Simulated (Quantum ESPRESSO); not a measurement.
**InH (Pm-3m): what goes wrong in a phonon run**

Aim: a sound run on InH (Pm-3m), then inputs with one fault each.

Program: Quantum ESPRESSO 7.5. Level of theory: DFT LDA, scalar-relativistic, plane waves, PseudoDojo norm-conserving pseudopotentials. Results are calculated unless marked as measured.

The structure was built from a prototype and need not be the compound's stable phase.

**1. Starting point**

Symmetry: Pm-3m, No. 221, cubic system. The conventional cell has a = 3.062 Å, b = 3.062 Å, c = 3.062 Å, α = 90.00°, β = 90.00°, γ = 90.00°. Nearest to In lie 8 H at 2.65 Å. Nearest to H lie 8 In at 2.65 Å. Farther neighbours are not listed.

Coordinates:

```
In H
1.0
     3.06184    0.00000    0.00000
     0.00000    3.06184    0.00000
     0.00000    0.00000    3.06184
In H
1 1
Direct
  0.00000 0.00000 0.00000
  0.50000 0.50000 0.50000
```

**2. Self-consistent run for the response**

Perturbation theory inherits every error of the wavefunctions, so the threshold is set near the limit of the arithmetic. Occupations are smeared.

Contents of scf.in:

```
 &control
    calculation='scf',
    prefix='x',
    outdir='./tmp',
    pseudo_dir='./pseudo',
    tprnfor=.true.,
    tstress=.true.,
 /
 &system
    ibrav=1,
    celldm(1)=5.78603705,
    nat=2,
    ntyp=2,
    ecutwfc=74.0,
    occupations='smearing',
    smearing='mv',
    degauss=0.02,
 /
 &electrons
    conv_thr=1.0d-12,
    mixing_beta=0.7,
    electron_maxstep=100,
 /
ATOMIC_SPECIES
 In    114.8180  In.upf
 H       1.0080  H.upf
ATOMIC_POSITIONS crystal
 In     0.000000000   0.000000000   0.000000000
 H      0.500000000   0.500000000   0.500000000
K_POINTS automatic
 12 12 12 0 0 0
```

On the command line:

```bash
OMP_NUM_THREADS=1 mpirun -n 4 pw.x -nk 4 -in scf.in > scf.out
```

The program printed:

```text
[banners, grids, parts of the stress and lines that vanish by symmetry left out]
Program PWSCF v.7.5
     bravais-lattice index     =            1
     lattice parameter (alat)  =       5.7860  a.u.
[...]
kinetic-energy cutoff     =      74.0000  Ry
     charge density cutoff     =     296.0000  Ry
     scf convergence threshold =      1.0E-12
[...]
Exchange-correlation= SLA  PW   NOGX NOGC
                           (   1   4   0   0   0   0   0)
[...]
48 Sym. Ops., with inversion, found
[...]
number of k points=    84  Marzari-Vanderbilt smearing, width (Ry)=  0.0200
[...]
End of self-consistent calculation
[...]
the Fermi energy is     9.4006 ev
!    total energy              =    -133.57161531 Ry
[...]
convergence has been achieved in   9 iterations
[...]
atom    1 type  1   force =     0.00000000    0.00000000    0.00000000
     atom    2 type  2   force =     0.00000000    0.00000000    0.00000000
     Total force =     0.000000     Total SCF correction =     0.000000
[...]
total   stress  (Ry/bohr**3)                   (kbar)     P=       -0.06
[...]
XML data file, charge density, pseudopotentials, collected wavefunctions

   JOB DONE.
```

Elapsed: 4.4 s, on 4 MPI ranks of Intel Xeon 6975P-C (Granite Rapids), shared host; 17 s of CPU time.

This step gave:

| Property | Result |
| --- | --- |
| volume per atom | 14.35 Å³ |
| pressure | -0.006000 GPa |
| gap on the k-mesh | 0 eV |

The cell stands at -0.0060 GPa, close enough for phonons.

**3. Linear response on the mesh**

Linear response treats each wavevector in the unit cell, with no supercell; the 4×4×4 mesh fixes the range of the force constants to be had.

Contents of ph.in:

```
phonons
 &inputph
    prefix='x',
    outdir='./tmp',
    fildyn='x.dyn',
    tr2_ph=1.0d-18,
    alpha_mix(1)=0.4,
    nmix_ph=8,
    ldisp=.true.,
    nq1=4,
    nq2=4,
    nq3=4,
 /
```

On the command line:

```bash
OMP_NUM_THREADS=1 mpirun -n 4 ph.x -nk 4 -in ph.in > ph.out
```

The program printed:

```text
[banners, grids, parts of the stress and lines that vanish by symmetry left out]
[banner, memory and clock lines left out]
Program PHONON v.7.5

[...]
Exchange-correlation= PW
                           (   1   4   0   0   0   0   0)
[...]
(  10 q-points):
[...]
kinetic-energy cut-off    =      74.0000  Ry
     charge density cut-off    =     296.0000  Ry
     convergence threshold     =      1.0E-18
[...]
Exchange-correlation= PW
                           (   1   4   0   0   0   0   0)
[...]
q = (   0.0000000   0.0000000   0.0000000 )
     49 Sym.Ops. (with q -> -q+G )
     G cutoff =  251.0119  (  16831 G-vectors)     FFT grid: ( 32, 32, 32)
     number of k points=    84  Marzari-Vanderbilt smearing, width (Ry)=  0.0200
[...]
Mode symmetry, O_h (m-3m)  point group:
[...]
Representation #   1 modes #   1   2   3
[...]
End of self-consistent calculation
     Convergence has been achieved
     Representation #   2 modes #   4   5   6
[...]
End of self-consistent calculation
     Convergence has been achieved
[...]
q = (    0.000000000   0.000000000   0.000000000 )
[...]
freq (    1) =     -15.639280 [THz] =    -521.670222 [cm-1]
     freq (    2) =     -15.639280 [THz] =    -521.670222 [cm-1]
     freq (    3) =     -15.639280 [THz] =    -521.670222 [cm-1]
     freq (    4) =      -0.043132 [THz] =      -1.438741 [cm-1]
     freq (    5) =      -0.043132 [THz] =      -1.438741 [cm-1]
     freq (    6) =      -0.043132 [THz] =      -1.438741 [cm-1]
[...]
Mode symmetry, O_h (m-3m)  point group:
     freq (   1-   3) =       -521.7  [cm-1]   --> T_1u G_15  G_4- I
     freq (   4-   6) =         -1.4  [cm-1]   --> T_1u G_15  G_4- I
[...]
Mode symmetry, C_4v (4mm)  point group:
[...]
Representation #   1 mode #   1
[...]
End of self-consistent calculation
     Convergence has been achieved
     Representation #   2 mode #   2
[...]
End of self-consistent calculation
     Convergence has been achieved
     Representation #   3 modes #   3   4
[...]
Convergence has been achieved
     Representation #   4 modes #   5   6
[...]
Convergence has been achieved
[...]
q = (    0.000000000   0.000000000   0.250000000 )
[...]
freq (    1) =      -9.655138 [THz] =    -322.060750 [cm-1]
     freq (    2) =      -9.655138 [THz] =    -322.060750 [cm-1]
     freq (    3) =      -1.061691 [THz] =     -35.414201 [cm-1]
     freq (    4) =      -1.061691 [THz] =     -35.414201 [cm-1]
     freq (    5) =       2.864342 [THz] =      95.544169 [cm-1]
     freq (    6) =       4.587515 [THz] =     153.023033 [cm-1]
[...]
Mode symmetry, C_4v (4mm)  point group:
     freq (   1-   2) =       -322.1  [cm-1]   --> E    G_5 D_5
     freq (   3-   4) =        -35.4  [cm-1]   --> E    G_5 D_5
     freq (   5-   5) =         95.5  [cm-1]   --> A_1  G_1 D_1
     freq (   6-   6) =        153.0  [cm-1]   --> A_1  G_1 D_1
[...]
Mode symmetry, D_4h(4/mmm) point group:
[...]
Representation #   1 mode #   1
[...]
Convergence has been achieved
     Representation #   2 modes #   2   3
[...]
Convergence has been achieved
     Representation #   3 mode #   4
[...]
Convergence has been achieved
     Representation #   4 modes #   5   6
[...]
Convergence has been achieved
[...]
q = (    0.000000000   0.000000000  -0.500000000 )
[...]
freq (    1) =      -6.415615 [THz] =    -214.001874 [cm-1]
     freq (    2) =      -5.520865 [THz] =    -184.156239 [cm-1]
[...]
Mode symmetry, D_4h(4/mmm) point group:
     freq (   1-   1) =       -214.0  [cm-1]   --> A_1g X_1  M_1
     freq (   2-   3) =       -184.2  [cm-1]   --> E_g  X_5  M_5
     freq (   4-   5) =        -65.5  [cm-1]   --> E_u  X_5' M_5'
     freq (   6-   6) =        135.4  [cm-1]   --> A_2u X_4' M_4'
[...]
Mode symmetry, C_2v (mm2)  point group:
[...]
Convergence has been achieved
[...]
Convergence has been achieved
[...]
Convergence has been achieved
[...]
Convergence has been achieved
[...]
q = (    0.000000000   0.250000000   0.250000000 )
[...]
Mode symmetry, C_2v (mm2)  point group:
     freq (   1-   1) =       -463.1  [cm-1]   --> B_2  D_4  S_4
     freq (   2-   2) =        -79.7  [cm-1]   --> B_1  D_3  S_3
     freq (   3-   3) =         69.9  [cm-1]   --> A_1  D_1  S_1
     freq (   4-   4) =         79.1  [cm-1]   --> B_2  D_4  S_4
     freq (   5-   5) =         88.9  [cm-1]   --> A_1  D_1  S_1
     freq (   6-   6) =        126.0  [cm-1]   --> B_1  D_3  S_3
[...]
Mode symmetry, C_2v (mm2)  point group:
[...]
q = (    0.000000000   0.250000000  -0.500000000 )
[...]
Mode symmetry, C_2v (mm2)  point group:
     freq (   1-   1) =       -426.4  [cm-1]   --> A_1  D_1  S_1
     freq (   2-   2) =       -161.1  [cm-1]   --> B_2  D_4  S_4
     freq (   3-   3) =        -67.3  [cm-1]   --> B_1  D_3  S_3
     freq (   4-   4) =         72.9  [cm-1]   --> A_1  D_1  S_1
     freq (   5-   5) =        126.0  [cm-1]   --> B_2  D_4  S_4
     freq (   6-   6) =        222.6  [cm-1]   --> A_2  D_2  S_2
[...]
Mode symmetry, D_4h(4/mmm) point group:
[...]
q = (    0.000000000  -0.500000000  -0.500000000 )
[...]
Mode symmetry, D_4h(4/mmm) point group:
     freq (   1-   2) =       -432.1  [cm-1]   --> E_u  X_5' M_5'
     freq (   3-   3) =        -69.5  [cm-1]   --> A_2u X_4' M_4'
     freq (   4-   5) =        116.9  [cm-1]   --> E_u  X_5' M_5'
     freq (   6-   6) =        313.1  [cm-1]   --> B_1u X_2' M_2'
[...]
Mode symmetry, C_3v (3m)   point group:
[...]
q = (    0.250000000   0.250000000   0.250000000 )
[...]
Mode symmetry, C_3v (3m)   point group:
     freq (   1-   2) =       -421.8  [cm-1]   --> E    L_3
     freq (   3-   4) =         70.1  [cm-1]   --> E    L_3
     freq (   5-   5) =         70.6  [cm-1]   --> A_1  L_1
     freq (   6-   6) =        157.6  [cm-1]   --> A_1  L_1
[...]
Mode symmetry, C_2v (mm2)  point group:
[...]
Convergence has been achieved
[...]
Convergence has been achieved
[...]
q = (    0.250000000   0.250000000  -0.500000000 )
[...]
Mode symmetry, C_2v (mm2)  point group:
     freq (   1-   1) =       -415.2  [cm-1]   --> A_1  D_1  S_1
     freq (   2-   2) =       -355.4  [cm-1]   --> A_2  D_2  S_2
     freq (   3-   3) =       -184.7  [cm-1]   --> B_2  D_4  S_4
     freq (   4-   4) =         45.2  [cm-1]   --> B_1  D_3  S_3
     freq (   5-   5) =         68.9  [cm-1]   --> A_1  D_1  S_1
     freq (   6-   6) =        119.3  [cm-1]   --> B_2  D_4  S_4
[...]
Mode symmetry, C_4v (4mm)  point group:
[...]
Representation #   1 mode #   1
[...]
Convergence has been achieved
     Representation #   2 mode #   2
[...]
Convergence has been achieved
     Representation #   3 modes #   3   4
[...]
Convergence has been achieved
     Representation #   4 modes #   5   6
[...]
Convergence has been achieved
[...]
q = (    0.250000000  -0.500000000  -0.500000000 )
[...]
freq (    5) =       3.267905 [THz] =     109.005592 [cm-1]
     freq (    6) =       3.267905 [THz] =     109.005592 [cm-1]
[...]
Mode symmetry, C_4v (4mm)  point group:
     freq (   1-   2) =       -416.4  [cm-1]   --> E    G_5 D_5
     freq (   3-   3) =       -156.2  [cm-1]   --> B_2  G_4 D_2'
     freq (   4-   4) =         33.4  [cm-1]   --> A_1  G_1 D_1
     freq (   5-   6) =        109.0  [cm-1]   --> E    G_5 D_5
[...]
Mode symmetry, O_h (m-3m)  point group:
[...]
Representation #   1 modes #   1   2   3
[...]
End of self-consistent calculation
     Convergence has been achieved
     Representation #   2 modes #   4   5   6
[...]
End of self-consistent calculation
     Convergence has been achieved
[...]
q = (   -0.500000000  -0.500000000  -0.500000000 )
[...]
freq (    1) =      -8.837411 [THz] =    -294.784311 [cm-1]
     freq (    2) =      -8.837411 [THz] =    -294.784311 [cm-1]
     freq (    3) =      -8.837411 [THz] =    -294.784311 [cm-1]
     freq (    4) =       2.952388 [THz] =      98.481077 [cm-1]
     freq (    5) =       2.952388 [THz] =      98.481077 [cm-1]
     freq (    6) =       2.952388 [THz] =      98.481077 [cm-1]
[...]
Mode symmetry, O_h (m-3m)  point group:
     freq (   1-   3) =       -294.8  [cm-1]   --> T_2g G_25' G_5+
     freq (   4-   6) =         98.5  [cm-1]   --> T_1u G_15  G_4-


[key lines of the parts left out:]
the Fermi energy is     9.4006 ev
```

The job ended after 33 min (4 MPI ranks).

This step gave:

```yaml
largest_acoustic_frequency_at_the_zone_centre_before_the_sum_rule: -1.44 cm⁻¹
highest_optical_zone_centre_mode_no_lo_to_term: -521.7 cm⁻¹
lowest_optical_zone_centre_mode: -521.7 cm⁻¹
lowest_mode_on_the_q_mesh_acoustic_ones_at_the_zone_centre_apart: -521.7 cm⁻¹
```

Frequencies (cm⁻¹) at each irreducible wavevector; negative means imaginary. Frequencies by wavevector:

```csv
q (fractions),star,mode 1,mode 2,mode 3,mode 4,mode 5,mode 6
0 0 0,1,-521.7,-521.7,-521.7,-1.44,-1.44,-1.44
0 0 0.25,6,-322.1,-322.1,-35.41,-35.41,95.54,153
0 0 -0.5,3,-214,-184.2,-184.2,-65.46,-65.46,135.4
0 0.25 0.25,12,-463.1,-79.73,69.87,79.11,88.94,126
0 0.25 -0.5,12,-426.4,-161.1,-67.31,72.86,126,222.6
0 -0.5 -0.5,3,-432.1,-432.1,-69.48,117,117,313.1
0.25 0.25 0.25,8,-421.8,-421.8,70.09,70.09,70.56,157.6
0.25 0.25 -0.5,12,-415.2,-355.4,-184.7,45.24,68.89,119.3
0.25 -0.5 -0.5,6,-416.4,-416.4,-156.2,33.4,109,109
-0.5 -0.5 -0.5,1,-294.8,-294.8,-294.8,98.48,98.48,98.48
```

The acoustic modes at Γ come out as far as 1.4 cm⁻¹ from zero, where they should vanish, a small numerical error. The lowest optical mode is imaginary, 522i cm⁻¹, an instability at this level and on this k mesh.

**4. Linear response at Γ: a threshold far too loose**

It starts from a fresh copy of the ground state of step 2.

Contents of ph.in:

```
phonons
 &inputph
    prefix='x',
    outdir='./tmp',
    fildyn='b.dyn',
    tr2_ph=1.0d-04,
    alpha_mix(1)=0.4,
    nmix_ph=8,
 /
0.000000000000 0.000000000000 0.000000000000
```

The program printed:

```text
[banners, grids, parts of the stress and lines that vanish by symmetry left out]
[banner, memory and clock lines left out]
Program PHONON v.7.5

     ./tmp/x.save/

     IMPORTANT: XC functional enforced from input :
     Exchange-correlation= PW
                           (   1   4   0   0   0   0   0)
     Any further DFT definition will be discarded
     Please, verify this is what you really want

     G-vector sticks info

     Reading collected, re-writing distributed wavefunctions in ./tmp/

     Number and degeneracy of irreps per q-point
       N         xq(1)         xq(2)         xq(3)   N irreps
       1   0.000000000   0.000000000   0.000000000       2
        3   3

     Calculation of q =    0.0000000   0.0000000   0.0000000

     phonons

     bravais-lattice index     =            1
     lattice parameter (alat)  =       5.7860  a.u.
     unit-cell volume          =     193.7062 (a.u.)^3
     number of atoms/cell      =            2
     number of atomic types    =            2
     kinetic-energy cut-off    =      74.0000  Ry
     charge density cut-off    =     296.0000  Ry
     convergence threshold     =      1.0E-04
     beta                      =       0.4000
     number of iterations used =            8
     Exchange-correlation= PW
                           (   1   4   0   0   0   0   0)

     celldm(1)=    5.78604  celldm(2)=    0.00000  celldm(3)=    0.00000
     celldm(4)=    0.00000  celldm(5)=    0.00000  celldm(6)=    0.00000

     crystal axes: (cart. coord. in units of alat)
               a(1) = (  1.0000  0.0000  0.0000 )
               a(2) = (  0.0000  1.0000  0.0000 )
               a(3) = (  0.0000  0.0000  1.0000 )

     reciprocal axes: (cart. coord. in units 2 pi/alat)
               b(1) = (  1.0000  0.0000  0.0000 )
               b(2) = (  0.0000  1.0000  0.0000 )
               b(3) = (  0.0000  0.0000  1.0000 )

     Atoms inside the unit cell:

     Cartesian axes

     site n.  atom      mass           positions (alat units)
        1  In    114.8180   tau(    1) = (    0.00000    0.00000    0.00000  )
        2  H       1.0080   tau(    2) = (    0.50000    0.50000    0.50000  )

     Computing dynamical matrix for
                    q = (   0.0000000   0.0000000   0.0000000 )

     49 Sym.Ops. (with q -> -q+G )

     G cutoff =  251.0119  (  16831 G-vectors)     FFT grid: ( 32, 32, 32)

     number of k points=    84  Marzari-Vanderbilt smearing, width (Ry)=  0.0200
                       cart. coord. in units 2pi/alat
        k(    1) = (   0.0000000   0.0000000   0.0000000), wk =   0.0011574
        k(    2) = (   0.0000000   0.0000000   0.0833333), wk =   0.0069444
        k(    3) = (   0.0000000   0.0000000   0.1666667), wk =   0.0069444
        [... further k-points left out ...]

     PseudoPot. # 1 for In read from file:
     ./pseudo/In.upf
     Pseudo is Norm-conserving + core correction, Zval = 13.0
     Using radial grid of 1894 points,  6 beta functions with:
                l(1) =   0
                l(2) =   0
                l(3) =   1
                l(4) =   1
                l(5) =   2
                l(6) =   2

     PseudoPot. # 2 for H  read from file:
     ./pseudo/H.upf
     Pseudo is Norm-conserving, Zval =  1.0
     Using radial grid of 1180 points,  3 beta functions with:
                l(1) =   0
                l(2) =   0
                l(3) =   1

     Mode symmetry, O_h (m-3m)  point group:

     Atomic displacements:
     There are    2 irreducible representations

     Representation     1      3 modes -  To be done

     Representation     2      3 modes -  To be done

     Alpha used in Ewald sum =   2.8000

     Representation #   1 modes #   1   2   3

     Self-consistent Calculation
      iter #   1   av.it.:   3.8
      thresh= 1.000E-02 alpha_mix =  0.400 |ddv_scf|^2 =  1.132E-08

     End of self-consistent calculation

     Convergence has been achieved

     Representation #   2 modes #   4   5   6

     Self-consistent Calculation
      iter #   1   av.it.:   9.4
      thresh= 1.000E-02 alpha_mix =  0.400 |ddv_scf|^2 =  7.215E-06

     End of self-consistent calculation

     Convergence has been achieved

     Number of q in the star =    1
     List of q in the star:
          1   0.000000000   0.000000000   0.000000000

     Diagonalizing the dynamical matrix

     q = (    0.000000000   0.000000000   0.000000000 )

 **************************************************************************
     freq (    1) =     -85.279231 [THz] =   -2844.608965 [cm-1]
     freq (    2) =     -85.279231 [THz] =   -2844.608965 [cm-1]
     freq (    3) =     -85.279231 [THz] =   -2844.608965 [cm-1]
     freq (    4) =     -42.502654 [THz] =   -1417.735923 [cm-1]
     freq (    5) =     -42.502654 [THz] =   -1417.735923 [cm-1]
     freq (    6) =     -42.502654 [THz] =   -1417.735923 [cm-1]
 **************************************************************************

     Mode symmetry, O_h (m-3m)  point group:

     freq (   1-   3) =      -2844.6  [cm-1]   --> T_1u G_15  G_4- I
     freq (   4-   6) =      -1417.7  [cm-1]   --> T_1u G_15  G_4- I
```

Wall time 4.8 s (4 MPI ranks); 18 s of CPU time.

The run ended normally, but on settings that are not sound.

The fault: a threshold far too loose; the modes run from -2845 to -1418 cm⁻¹, where the sound run has -522 to -1 cm⁻¹.

The self-consistent response stops after a few iterations; the threshold belongs many orders lower.

**5. Linear response at Γ: alpha_mix out of range**

A fault is put into the input on purpose.

It starts from a fresh copy of the ground state of step 2.

ph.in: that of step 4 with these lines changed.

```diff
@@ -5,4 +5,4 @@
     fildyn='b.dyn',
-    tr2_ph=1.0d-04,
-    alpha_mix(1)=0.4,
+    tr2_ph=1.0d-18,
+    alpha_mix(1)=1.5,
     nmix_ph=8,
```

The program printed:

```text
[banner, memory and clock lines left out]
Program PHONON v.7.5

 %%%%%%%%%%%%%%%%%%%%%%%%%%%%%%%%%%%%%%%%%%%%%%%%%%%%%%%%%%%%%%%%%%%%%%%%%%%%%%
     Error in routine phq_readin (1):
      Wrong alpha_mix
 %%%%%%%%%%%%%%%%%%%%%%%%%%%%%%%%%%%%%%%%%%%%%%%%%%%%%%%%%%%%%%%%%%%%%%%%%%%%%%

     stopping ...
```

Elapsed: 0.74 s, on 4 MPI ranks.

The program refused the input: “Error in routine phq_readin (1)”.

The fault: alpha_mix out of range.

The mixing factor has to lie between 0 and 1.

**6. Summary of results**

- A threshold far too loose (ph.x): ran to the end; the modes run from -2845 to -1418 cm⁻¹, where the sound run has -522 to -1 cm⁻¹
- Alpha_mix out of range (ph.x): refused: Error in routine phq_readin (1)

An error message ends the chain for alpha_mix out of range. It runs on without an error for a threshold far too loose; there the results, not the exit status, have to be read.

[Host names and launcher messages were left out of these logs when they were recorded.]

[Logs are printed without paths, hosts, clocks, repeated set-up lines and the standing remarks that a program may print on its own settings, such as how far it seeks lower states.]

[Hosts, paths, dates, database ids (printed as entryN), source tags and the programs' standing remarks are cut or masked in the printed files.]
